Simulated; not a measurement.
# Scatterers in a linear Hg chain

Which defect blocks the current most, and in which spin?

Calculated with an electronic-structure code; DFT PBE, plane waves, PAW; relaxation of a chain's period, in the first sound run; inputs show where later runs differ.

**1. Set-up**

The cell holds 1 atom: 1 Hg. Cell: a = 7.500 Å, b = 7.500 Å, c = 2.455 Å, α = 90.0°, β = 90.0°, γ = 90.0°. Vacuum lies along a and b. The structure's axis is c.

**2. The relaxed wire**

Band widths follow the bond lengths, so the chain is relaxed first. The atoms and the third cell vector are free; the box across stays fixed as vacuum. Moments are seeded so that a magnetic state can form if it lies lower. A Fermi-Dirac smearing is set since the result may be a metal. The pressure printed is a third of the stress's trace over the whole box, vacuum included; only the stress along the axis is relaxed.

Contents of input.yaml:

```yaml
crystal:
  lattice:
    - [7.5, 0.0, 0.0]
    - [0.0, 7.5, 0.0]
    - [0.0, 0.0, 2.4552]
  atoms:
    - { symbol: Hg, position: [0.5, 0.5, 0.0], spin: 0.5 }
magnetization:
  spin_polarized: true
kpoints:
  mp_grid: { grid: [1, 1, 33] }
scf:
  occupations: { method: fermi_dirac, width: 0.05 }
hamiltonian:
  xc: pbe
relax:
  cell: { fix: [a, b, alpha, beta, gamma] }
  max_steps: 60
```

On the command line:

```bash
dft run input.yaml --threads 4 --pin off --max-ram 8192MiB --backend cpu --events-out ev --progress --plain --runs-dir out
```

Numbers of over 12 decimals in the logs are rounded to 6 here.

What it wrote:

```text
Engine: dft, x86_64-unknown-linux-gnu
Pseudopotentials: kind: paw
Pseudopotential: Hg, paw, valence charge 20, recommended cutoff 420 eV (normal), Hg.paw
Functional definition: PBE
  parameter kappa = 0.804
  parameter beta = 0.066725
  exchange = pbe_x(kappa = kappa, mu = beta*pi^2/3)
  correlation = pbe_c(beta = beta)
Crystal: 1 atoms, lattice volume = 138.105 Å³
Basis set: ecut = 420 eV, 2681 PW (Γ), exchange–correlation on 108×108×36 points (8 copies of the dense FFT grid, shifted against one another)
Bands: 15, of which v1, the nominal top of the filled ones, is band 10 counted from 1 (9 counted from 0)
Symmetry: 16 space group operations
Space group: P4/mmm (ITA 123), of the structure as read, at distance tolerance 5.2e-5 Å
Magnetic group: BNS 123.339 (UNI 999), of the structure as read, at distance tolerance 5.2e-5 Å
k-points: 17 of 33
Non-local potential: Hg, projectors of the file, l = 0: 3, l = 1: 2, l = 2: 2, l = 3: 1
PAW form: soft (Blöchl's): semilocal exchange-correlation on the pseudo side does not see the compensation charge
PAW one-centre angular grid: Hg, 590 points (default); XC on 64 Gauss nodes
Initial density: superposition of atomic densities (neutral atoms: chi_scale 0, normalization atom)
Starting moments: Σ|m| = 0.5 μB on 1 of 1 site
Initial wavefunctions: pseudopotential atomic-orbital guess
Functional: x = pbe(κ = 0.804, μ = 0.219515), c = pbe(β = 0.066725)
iter 1 solved again at ethr=6.18e-4 eV; its pass at ethr=3.10e-3 eV (dr2=1.24e-1 eV) is discarded
SCF iter   1: F=—  HF=-13812.595797 eV  |F-HF|=—  |Δ(HF+E_count)|=         —  Δρ=1.46e-2 (↑1.46e-2 ↓8.35e-3)  dr2=1.28e-1  dr2_m=1.45e-1  M=0.061 μB ∫|m|=0.061 μB  β_m=0.30  ethr=6.18e-4  ⟨swp⟩=1.0  Hψ=3574  notcnv=0
preconditioner: auto → LDOS  [metal: Δε(μ)=0.043 eV  Ē_g=11.232 eV  σ=0.050 eV  W_gap=0.21  n_scr=20 (ndim 8)  ℏωp=10.9 eV  f_vac=0.724  D(μ)=1.50/eV (n_scr^D=8)]
spin=Collinear: LDOS preconditioning applied to the charge; magnetization (m = ρ↑ − ρ↓) channel mixes plain (no charge-response kernel on spin).
SCF iter   2: F=—  HF=-13812.588179 eV  |F-HF|=—  |Δ(HF+E_count)|=   7.62e-3  Δρ=9.18e-3 (↑9.18e-3 ↓7.10e-3)  dr2=3.24e-2  dr2_m=7.42e-2  M=0.053 μB ∫|m|=0.053 μB  β_m=0.30  ethr=6.18e-4  ⟨swp⟩=2.6  Hψ=831  notcnv=0
SCF iter   3: F=—  HF=-13812.592867 eV  |F-HF|=—  |Δ(HF+E_count)|=   4.69e-3  Δρ=5.83e-3 (↑5.43e-3 ↓5.83e-3)  dr2=5.18e-3  dr2_m=3.78e-2  M=0.047 μB ∫|m|=0.047 μB  β_m=0.30  ethr=1.62e-4  ⟨swp⟩=2.4  Hψ=981  notcnv=0  defer=9
SCF iter   4: F=—  HF=-13812.597776 eV  |F-HF|=—  |Δ(HF+E_count)|=   4.91e-3  Δρ=3.95e-3 (↑3.95e-3 ↓3.88e-3)  dr2=2.24e-4  dr2_m=1.93e-2  M=0.041 μB ∫|m|=0.041 μB  β_m=0.30  ethr=2.59e-5  ⟨swp⟩=2.8  Hψ=983  notcnv=0  defer=16
SCF iter   5: F=—  HF=-13812.600120 eV  |F-HF|=—  |Δ(HF+E_count)|=   2.34e-3  Δρ=2.80e-3 (↑2.79e-3 ↓2.80e-3)  dr2=1.04e-4  dr2_m=9.86e-3  M=0.037 μB ∫|m|=0.037 μB  β_m=0.30  ethr=1.12e-6  ⟨swp⟩=2.1  Hψ=796  notcnv=0  defer=16
SCF iter   6: F=—  HF=-13812.601417 eV  |F-HF|=—  |Δ(HF+E_count)|=   1.30e-3  Δρ=2.00e-3 (↑2.00e-3 ↓1.99e-3)  dr2=6.41e-6  dr2_m=5.04e-3  M=0.033 μB ∫|m|=0.034 μB  β_m=0.30  ethr=5.21e-7  ⟨swp⟩=2.0  Hψ=848  notcnv=0  defer=16
SCF iter   7: F=—  HF=-13812.601978 eV  |F-HF|=—  |Δ(HF+E_count)|=   5.61e-4  Δρ=1.43e-3 (↑1.42e-3 ↓1.43e-3)  dr2=2.15e-6  dr2_m=2.58e-3  M=0.031 μB ∫|m|=0.031 μB  β_m=0.30  ethr=3.20e-8  ⟨swp⟩=2.5  Hψ=779  notcnv=0  defer=16
Mixer restart at iter 7: flushing history
spin-set hold released at iteration 7 (site moments contracting): the magnetisation degrees of freedom join the quasi-Newton model from the next iteration; the mixer history was flushed
SCF iter   8: F=—  HF=-13812.602267 eV  |F-HF|=—  |Δ(HF+E_count)|=   2.89e-4  Δρ=1.02e-3 (↑1.02e-3 ↓1.02e-3)  dr2=1.26e-6  dr2_m=1.32e-3  M=0.028 μB ∫|m|=0.028 μB  β_m=0.65  ethr=1.08e-8  ⟨swp⟩=2.1  Hψ=746  notcnv=0  defer=16
SCF iter   9: F=—  HF=-13812.602588 eV  |F-HF|=—  |Δ(HF+E_count)|=   3.21e-4  Δρ=3.09e-5 (↑2.92e-5 ↓3.09e-5)  dr2=1.30e-7  dr2_m=1.13e-6  M=0.019 μB ∫|m|=0.021 μB  β_m=0.82  ethr=6.29e-9  ⟨swp⟩=3.1  Hψ=1028  notcnv=0  defer=16
SCF iter  10: F=—  HF=-13812.602546 eV  |F-HF|=—  |Δ(HF+E_count)|=   4.22e-5  Δρ=2.72e-5 (↑2.44e-5 ↓2.72e-5)  dr2=4.89e-8  dr2_m=8.34e-7  M=0.016 μB ∫|m|=0.017 μB  β_m=0.91  ethr=5.00e-10  ⟨swp⟩=5.0  Hψ=1686  notcnv=0
SCF iter  11: F=—  HF=-13812.602558 eV  |F-HF|=—  |Δ(HF+E_count)|=   1.23e-5  Δρ=2.09e-5 (↑2.09e-5 ↓1.62e-5)  dr2=2.86e-7  dr2_m=3.75e-7  M=0.010 μB ∫|m|=0.011 μB  β_m=0.96  ethr=2.45e-10  ⟨swp⟩=5.3  Hψ=1767  notcnv=0
SCF iter  12: F=—  HF=-13812.602567 eV  |F-HF|=—  |Δ(HF+E_count)|=   8.75e-6  Δρ=5.92e-6 (↑3.38e-6 ↓5.92e-6)  dr2=8.51e-8  dr2_m=1.09e-8  M=0.001 μB ∫|m|=0.001 μB  β_m=0.98  ethr=2.45e-10  ⟨swp⟩=2.1  Hψ=1996  notcnv=0
SCF iter  13: F=—  HF=-13812.602567 eV  |F-HF|=—  |Δ(HF+E_count)|=   4.40e-8  Δρ=1.30e-6 (↑1.30e-6 ↓8.91e-7)  dr2=5.45e-9  dr2_m=8.11e-10  M=0.000 μB ∫|m|=0.000 μB  β_m=0.99  ethr=2.45e-10  ⟨swp⟩=4.1  Hψ=1480  notcnv=0
SCF iter  14: F=—  HF=-13812.602567 eV  |F-HF|=—  |Δ(HF+E_count)|=   1.36e-8  Δρ=4.03e-7 (↑4.03e-7 ↓2.82e-7)  dr2=6.07e-10  dr2_m=6.80e-11  M=0.000 μB ∫|m|=0.000 μB  β_m=0.99  ethr=2.73e-11  ⟨swp⟩=3.6  Hψ=1220  notcnv=0
SCF iter  15: F=-13812.602567 eV  HF=-13812.602567 eV  |F-HF|=0.00e0  |Δ(HF+E_count)|=   1.77e-9  Δρ=4.93e-8 (↑4.93e-8 ↓3.99e-8)  dr2=5.42e-12  dr2_m=9.30e-13  M=0.000 μB ∫|m|=0.000 μB  ethr=3.04e-12  ⟨swp⟩=3.1  Hψ=1203  notcnv=0
WARN: the starting moments were not kept: the SCF closed with an absolute magnetisation of 1.7e-5 μB, where they sum to 0.5 μB in size (1 site). That is at most 0.1 of that sum. Measured as dr2_m measures the in/out step, that magnetisation stands 1.4e-11 eV from none, at or under the dr2_threshold of 1.0e-7 eV: it is no larger than a step whose dr2_m would equal this threshold. The system may hold no moment; this SC [...]
SCF 1 converged in 15 iterations: F = -13812.602567 eV  dr2 = 5.42e-12
  greatest PAW one-centre occupation: 1.000 electrons in one spin orbital (limit 2), on the Hg atom at site 0 (counted from 0), in its partial waves of l = 0
relax step   1: F+E_penalty+E_count = -13812.60256729 eV  Δ(F+E_penalty+E_count) = +0.000e0 eV  max|allowed force component| = 0.000e0 eV/Å  Δτ_max = 0.0000 Å  P = +3.180 GPa  Ω = 138.105 Å³  fix = [a, b, alpha, beta, gamma]  reactions: a -0.022, b -0.022 GPa  (15 SCF iters, dr2 threshold 1.00e-7 eV, accepted)
Crystal: 1 atoms, lattice volume = 144.838 Å³
[...]
relax step  14: F+E_penalty+E_count = -13813.33089277 eV  Δ(F+E_penalty+E_count) = -2.098e-3 eV  max|allowed force component| = 0.000e0 eV/Å  Δτ_max = 0.0000 Å  P = -0.040 GPa  Ω = 192.842 Å³  fix = [a, b, alpha, beta, gamma]  reactions: a -0.090, b -0.090 GPa  stress off target by 6.13e-2 GPa on what of the cell is left free  SCF on the basis re-selected at this cell (its energy is not comparable with the rows above)  (13 SCF iters)
relax step  15: F+E_penalty+E_count = -13813.33148760 eV  Δ(F+E_penalty+E_count) = -5.948e-4 eV  max|allowed force component| = 0.000e0 eV/Å  Δτ_max = 0.0000 Å  P = -0.048 GPa  Ω = 195.180 Å³  energy of the carried Pulay correction = -9.508e-5 eV  fix = [a, b, alpha, beta, gamma]  reactions: a -0.089, b -0.089 GPa  (6 SCF iters, dr2 threshold 9.40e-9 eV, accepted)
relax step  16: F+E_penalty+E_count = -13813.33174074 eV  Δ(F+E_penalty+E_count) = -2.531e-4 eV  max|allowed force component| = 0.000e0 eV/Å  Δτ_max = 0.0000 Å  P = -0.057 GPa  Ω = 198.129 Å³  energy of the carried Pulay correction = -2.125e-4 eV  fix = [a, b, alpha, beta, gamma]  reactions: a -0.088, b -0.088 GPa  (6 SCF iters, accepted)
relax step  17: F+E_penalty+E_count = -13813.33173029 eV  Δ(F+E_penalty+E_count) = +1.045e-5 eV  max|allowed force component| = 0.000e0 eV/Å  Δτ_max = 0.0000 Å  P = -0.058 GPa  Ω = 198.924 Å³  energy of the carried Pulay correction = -2.436e-4 eV  fix = [a, b, alpha, beta, gamma]  reactions: a -0.088, b -0.088 GPa  (6 SCF iters, accepted)
iter 1 solved again at ethr=1.82e-8 eV; its pass at ethr=3.10e-3 eV (dr2=3.64e-6 eV) is discarded
SCF iter   1: F=—  HF=-13813.329487 eV  |F-HF|=—  |Δ(HF+E_count)|=         —  Δρ=6.09e-5 (↑6.09e-5 ↓6.09e-5)  dr2=1.37e-6  dr2_m=1.92e-13  M=0.000 μB ∫|m|=0.000 μB  β_m=0.30  ethr=1.82e-8  ⟨swp⟩=4.0  Hψ=4144  notcnv=0
preconditioner: auto → none  [insulator: Δε(μ)=3.196 eV  Ē_g=9.738 eV  σ=0.050 eV  W_gap=1.00  n_scr=14 (ndim 8)  ℏωp=9.1 eV  f_vac=0.733  D(μ)=0.00/eV (n_scr^D=0)  ε∞_Penn≈1.9]
SCF iter   2: F=—  HF=-13813.330629 eV  |F-HF|=—  |Δ(HF+E_count)|=   1.14e-3  Δρ=4.24e-5 (↑4.24e-5 ↓4.24e-5)  dr2=4.79e-7  dr2_m=8.89e-14  M=0.000 μB ∫|m|=0.000 μB  β_m=0.48  ethr=6.84e-9  ⟨swp⟩=2.0  Hψ=842  notcnv=0
SCF iter   3: F=—  HF=-13813.331732 eV  |F-HF|=—  |Δ(HF+E_count)|=   1.10e-3  Δρ=1.22e-5 (↑1.22e-5 ↓1.22e-5)  dr2=7.97e-8  dr2_m=1.45e-14  M=0.000 μB ∫|m|=0.000 μB  β_m=0.64  ethr=2.40e-9  ⟨swp⟩=3.0  Hψ=912  notcnv=0
SCF iter   4: F=—  HF=-13813.331833 eV  |F-HF|=—  |Δ(HF+E_count)|=   1.01e-4  Δρ=3.42e-6 (↑3.42e-6 ↓3.42e-6)  dr2=2.85e-8  dr2_m=9.35e-16  M=0.000 μB ∫|m|=0.000 μB  β_m=0.82  ethr=3.98e-10  ⟨swp⟩=3.0  Hψ=912  notcnv=0
SCF iter   5: F=—  HF=-13813.331864 eV  |F-HF|=—  |Δ(HF+E_count)|=   3.04e-5  Δρ=4.53e-7 (↑4.53e-7 ↓4.53e-7)  dr2=4.05e-9  dr2_m=3.39e-17  M=0.000 μB ∫|m|=0.000 μB  β_m=0.79  ethr=1.43e-10  ⟨swp⟩=3.0  Hψ=912  notcnv=0
SCF iter   6: F=—  HF=-13813.331864 eV  |F-HF|=—  |Δ(HF+E_count)|=   1.34e-7  Δρ=1.02e-7 (↑1.02e-7 ↓1.02e-7)  dr2=2.12e-10  dr2_m=5.46e-18  M=0.000 μB ∫|m|=0.000 μB  β_m=0.89  ethr=2.02e-11  ⟨swp⟩=2.0  Hψ=672  notcnv=0
SCF iter   7: F=—  HF=-13813.331945 eV  |F-HF|=—  |Δ(HF+E_count)|=   8.10e-5  Δρ=3.60e-7 (↑3.60e-7 ↓3.60e-7)  dr2=2.92e-9  dr2_m=1.77e-19  M=0.000 μB ∫|m|=0.000 μB  β_m=0.89  ethr=1.06e-12  ⟨swp⟩=4.0  Hψ=986  notcnv=0
SCF iter   8: F=—  HF=-13813.331945 eV  |F-HF|=—  |Δ(HF+E_count)|=  2.76e-10  Δρ=3.46e-7 (↑3.46e-7 ↓3.46e-7)  dr2=2.68e-9  dr2_m=1.90e-19  M=0.000 μB ∫|m|=0.000 μB  β_m=0.94  ethr=1.06e-12  ⟨swp⟩=1.7  Hψ=534  notcnv=0
SCF iter   9: F=—  HF=-13813.331945 eV  |F-HF|=—  |Δ(HF+E_count)|=  9.66e-10  Δρ=2.61e-7 (↑2.61e-7 ↓2.61e-7)  dr2=1.50e-9  dr2_m=1.59e-19  M=0.000 μB ∫|m|=0.000 μB  β_m=0.97  ethr=1.06e-12  ⟨swp⟩=2.3  Hψ=702  notcnv=0
SCF iter  10: F=—  HF=-13813.331945 eV  |F-HF|=—  |Δ(HF+E_count)|=  7.77e-10  Δρ=2.22e-7 (↑2.22e-7 ↓2.22e-7)  dr2=1.13e-9  dr2_m=5.35e-20  M=0.000 μB ∫|m|=0.000 μB  β_m=0.99  ethr=1.06e-12  ⟨swp⟩=2.0  Hψ=544  notcnv=0
SCF iter  11: F=—  HF=-13813.331945 eV  |F-HF|=—  |Δ(HF+E_count)|=   1.00e-9  Δρ=6.54e-8 (↑6.54e-8 ↓6.54e-8)  dr2=9.80e-11  dr2_m=1.58e-21  M=0.000 μB ∫|m|=0.000 μB  β_m=0.99  ethr=1.06e-12  ⟨swp⟩=2.0  Hψ=714  notcnv=0
SCF iter  12: F=-13813.331945 eV  HF=-13813.331945 eV  |F-HF|=1.82e-12  |Δ(HF+E_count)|=  9.64e-11  Δρ=1.19e-8 (↑1.19e-8 ↓1.19e-8)  dr2=3.17e-12  dr2_m=1.43e-22  M=0.000 μB ∫|m|=0.000 μB  ethr=1.00e-12  ⟨swp⟩=4.0  Hψ=2052  notcnv=0
the starting moments were not kept: the SCF closed with an absolute magnetisation of 3.3e-12 μB, where they sum to 0.5 μB in size (1 site). That is at most 0.1 of that sum. Measured as dr2_m measures the in/out step, that magnetisation stands 0 eV from none, at or under the dr2_threshold of 1.0e-11 eV: it is no larger than a step whose dr2_m would equal this threshold.
SCF 18 converged in 12 iterations: F = -13813.331945 eV  dr2 = 3.17e-12
relax step  18: F+E_penalty+E_count = -13813.33194507 eV  Δ(F+E_penalty+E_count) = -2.148e-4 eV  max|allowed force component| = 0.000e0 eV/Å  Δτ_max = 0.0000 Å  P = -0.059 GPa  Ω = 198.924 Å³  fix = [a, b, alpha, beta, gamma]  reactions: a -0.089, b -0.089 GPa  stress off target by 7.91e-4 GPa on what of the cell is left free  SCF on the basis re-selected at this cell (its energy is not comparable with the rows above)  (12 SCF iters)
basis re-selected at this cell: Δ(F+E_penalty+E_count) = -2.148e-4 eV, ΔP = -0.001 GPa vs the last step (what re-selecting the basis moved, of the pressure what is left beyond the Pulay correction that the steps carried, after the strain that the cell walked since its last selection, with what the two solves' SCF thresholds leave and, on support functions, any second-order correction that the steps lacked; it is no measure of the basis error at this ecutwfc). This SCF's stress stands 7.91e-4 GPa from its target on what of the cell is left free (relax.cell.stress_tol is 5.00e-2 GPa) and its largest allowed force component is 0.00e0 eV/Å (relax.f_tol is 1.00e-2 eV/Å): [rest of the remark cut]
SCF converged after 12 iterations
Magnetization: 0.0000 μB (10.0000 up, 10.0000 down)
Absolute magnetization: 0.0000 μB (∫|ρ↑−ρ↓|, with the PAW one-centre terms)
Spin contamination: 0.0000 ħ² per cell (⟨S²⟩ above its minimum at these occupations)
Per-site moments (μB) at R_I (Å): [(-5.74553031223387e-13, 1.458775)]
Free energy (F): -13813.331945 eV
Harris-Foulkes:  -13813.331945 eV  (|F-HF|=1.82e-12)
Internal energy: -13813.331945 eV  (E = F + TS)
E sigma→0 (E₀):  -13813.331945 eV
Fermi energy:    -1.770724 eV
--- Per-component energies (eV) ---
  E_band       = -703.959911
  E_kinetic    = 605.384738
  E_local      = -5778.315316  (includes V_loc(G=0)·N_el)
  E_nonlocal   = 73.145981
  E_hartree    = 2551.592903
  E_xc         = -219.689040
  E_vxc        = -260.956048  (∫ρ·V_xc dr)
  E_paw        = -9946.596143  (= ΣΔE_a)
  E_vpaw       = -446.405848  (= ΣTr[D̂ρ^β])
  E_aug_tail   = 0.000928  (compensation charges beyond the density's cutoff)
  E_ewald      = -1098.855996
  E_smearing   = -0.000000  (= −TS)
  E_closure    = 0.000000  (closes the sum)
  Σ components = -13813.331945   (vs F -13813.331945, Δ=0.00e0)
--- Forces (eV/Å), atoms counted from 1 ---
  atom   1  Hg     0.00000000     0.00000000     0.00000000
  max |Σ_I F_I| component: 5.05e-29 eV/Å
--- Stress (GPa, compression-positive) ---
       -0.088758       0.000000       0.000000
        0.000000      -0.088758       0.000000
        0.000000       0.000000      -0.000791
  P = ⅓ Tr σ = -0.0594 GPa (-0.594 kbar)
--- Relaxed structure (15 steps of the walk, 15 accepted, 3 SCFs on fresh bases) ---
  F+E_penalty+E_count = -13813.33194507 eV   max|allowed force component| = 0.000e0 eV/Å   (the final SCF, on the basis selected at the relaxed cell)
  cell:  # Å, volume = 198.9238 Å³
    - [7.5, 0.0, 0.0]
    - [0.0, 7.5, 0.0]
    - [0.0, 0.0, 3.536424]
  atoms:
    - { symbol: Hg, position: [0.5, 0.5, 0.0] }
```

The job ended after 34 s (4 threads of Intel Xeon Platinum 8259CL at 2.50GHz (Skylake/Cascade Lake), shared host; peak memory 0.54 GiB; 1.8 min of CPU time).

Relaxation path:

```csv
step,energy less that of the first step (eV),largest force component (eV/Å),pressure (GPa),volume (Å³)
1,0.0000,0.0000,3.18,138.10
2,-0.2904,0.0000,1.63,144.84
3,-0.4598,0.0000,1.02,151.57
4,-0.5712,0.0000,0.60,158.48
5,-0.6316,0.0000,0.19,165.38
6,-0.6432,0.0000,-0.12,170.24
7,-0.6433,0.0000,-0.10,169.94
8*,-0.6770,0.0000,0.23,169.94
9,-0.6979,0.0000,0.13,174.58
10,-0.7160,0.0000,0.04,181.32
11,-0.7247,0.0000,-0.02,188.22
12,-0.7262,0.0000,-0.06,192.37
13,-0.7262,0.0000,-0.06,192.84
14*,-0.7283,0.0000,-0.04,192.84
15,-0.7289,0.0000,-0.05,195.18
16,-0.7292,0.0000,-0.06,198.13
17,-0.7292,0.0000,-0.06,198.92
18*,-0.7294,0.0000,-0.06,198.92
```

Relaxation steps marked * repeat the geometry before them on a plane-wave basis chosen anew for their cell, so energy and pressure can jump there.

```
cell as run  before  after   change
      c (Å)   2.455  3.536  +44.0 %
```

The relaxed structure:

```cif
data_structure
_symmetry_space_group_name_H-M 'P 1'
_symmetry_Int_Tables_number 1
_cell_length_a 7.5000
_cell_length_b 7.5000
_cell_length_c 3.5364
_cell_angle_alpha 90.000
_cell_angle_beta 90.000
_cell_angle_gamma 90.000
_cell_volume 198.92
loop_
_atom_site_label
_atom_site_type_symbol
_atom_site_fract_x
_atom_site_fract_y
_atom_site_fract_z
_atom_site_occupancy
Hg1 Hg 0.50000 0.50000 0.00000 1
```

This step gave:

```yaml
cell_length_along_the_wire: 3.536 Å
```

The cell's length comes to 3.536 Å with no moment. That is +44 % against the start, more than a small adjustment.

The cell grew by 44.0 % in its periodic edges.

(Part 1 of 6 ends here.)

[Logs are printed without paths, hosts, clocks, repeated set-up lines and the standing remarks that a program may print on its own settings, such as how far it seeks lower states.]

[Hosts, paths, dates, database ids (printed as entryN), source tags and the programs' standing remarks are cut or masked in the printed files.]
